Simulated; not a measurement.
## CsPbCl3 (model cell, started as cubic perovskite with Pb in the octahedra), mode at q = (0, -0.5, -0.5) of 47.5i cm⁻¹, pattern of space group no. 127: energy from the parent against largest atomic shift, fitted and tested on a withheld row

System: CsPbCl3 (model cell, started as cubic perovskite with Pb in the octahedra), mode at q = (0, -0.5, -0.5) of 47.5i cm⁻¹, pattern of space group no. 127, 2 Cs, 2 Pb and 6 Cl in the cell. Cell as run: a = 5.618, b = 7.945, c = 7.945 Å, angles 90.0, 90.0, 90.0°, 10 atoms. From the study “What CsPbCl3 (model cell, started as cubic perovskite with Pb in the octahedra) distorts into”.

Method: DFT PBEsol, scalar-relativistic, plane waves, PAW; PAW set soft_1. Settings shared by all rows: cutoff 420 eV. Of the 4 patterns followed to their end from this parent, this one ends 0.362 meV/atom above the lowest, I4/mcm. Another end point lies within 1 meV/atom; how such a difference moves with mesh and cutoff was not tested. Each path keeps the symmetry of its pattern, so a lower phase may lie along a pattern not tried. Spin-orbit coupling is left out, which can matter for the heavy elements here. The starting cell was built on a prototype and not taken from a measurement, so the phase need not exist.

Results; the value marked ? is withheld:

| largest atomic shift (Å) | energy from the parent (meV/atom) |
| --- | --- |
| 0 | 0.000 |
| 0.04 | -0.094 |
| 0.08 | -0.373 |
| 0.14 | -1.118 |
| 0.22 | -2.632 |
| 0.32 | ? |
| 0.45 | -8.243 |
| 0.6 | -9.919 |

**Question.** Choose a law, fit it, and give the withheld energy from the parent (largest atomic shift = 0.32 Å).

**Law.** Measured from the parent, where it is zero, the energy is expanded in even powers of the amplitude, as for a mode whose two signs are alike. In symbols, E = c2 u² + c4 u⁴ + c6 u⁶, with energy from the parent in meV/atom.

**Fit.** Least squares on 6 rows gives c2 = -58.8445, c4 = 92.9805 and c6 = -16.8308.

| largest atomic shift (Å) | computed | fit | computed − fit |
| --- | --- | --- | --- |
| 0.04 | -0.094 | -0.0939 | -0.0001 |
| 0.08 | -0.373 | -0.3728 | -0.0002 |
| 0.14 | -1.118 | -1.1178 | -0.0002 |
| 0.22 | -2.632 | -2.6322 | 0.0002 |
| 0.45 | -8.243 | -8.2430 | 0.0000 |
| 0.6 | -9.919 | -9.9190 | 0.0000 |

The quadratic term is negative, so the parent is unstable along this mode; the fit's minimum lies at u = 0.591 Å, 9.93 meV/atom down.

**Prediction.** At largest atomic shift = 0.32 Å the law predicts -5.0688 meV/atom. The computed value is -5.067 meV/atom, 0.0018 above the prediction (under 0.1 % of it). The row lies between fitted rows, so this is an interpolation. The miss is 12 times the rms residual of the fit, 0.0001.

Wall times in the study that this comes from, which may hold more runs than are used here (PBEsol, CsPbCl3, cutoff 420 eV), all on 4 threads of Arm Neoverse V1, shared host:

| run | atoms | k-mesh | q-mesh | runs | wall time |
| --- | --- | --- | --- | --- | --- |
| SCF | 5 | 4×4×4 | – | 2 | 1.3 to 5.8 s each |
| cell relaxation | 5 | 4×4×4 | – | 3 | 2.5 to 6.6 s each |
| DFPT phonons | 5 | 4×4×4 | – | 1 | 48 s |
| cell relaxation | 5 | 8×8×8 | – | 1 | 11 s |
| DFPT phonons | 5 | 8×8×8 | – | 1 | 2.8 min |
| DFPT phonons | 5 | 8×8×8 | 2×2×2 | 1 | 6.8 min |
| SCF | 10 | 6×6×6 | – | 36 | 6.4 to 22 s each |
| cell relaxation | 10 | 6×6×6 | – | 6 | 25 to 96 s each |
| DFPT phonons | 10 | 6×6×6 | – | 3 | 15 to 26 min each |

[Hosts, paths, dates, database ids (printed as entryN), source tags and the programs' standing remarks are cut or masked in the printed files.]
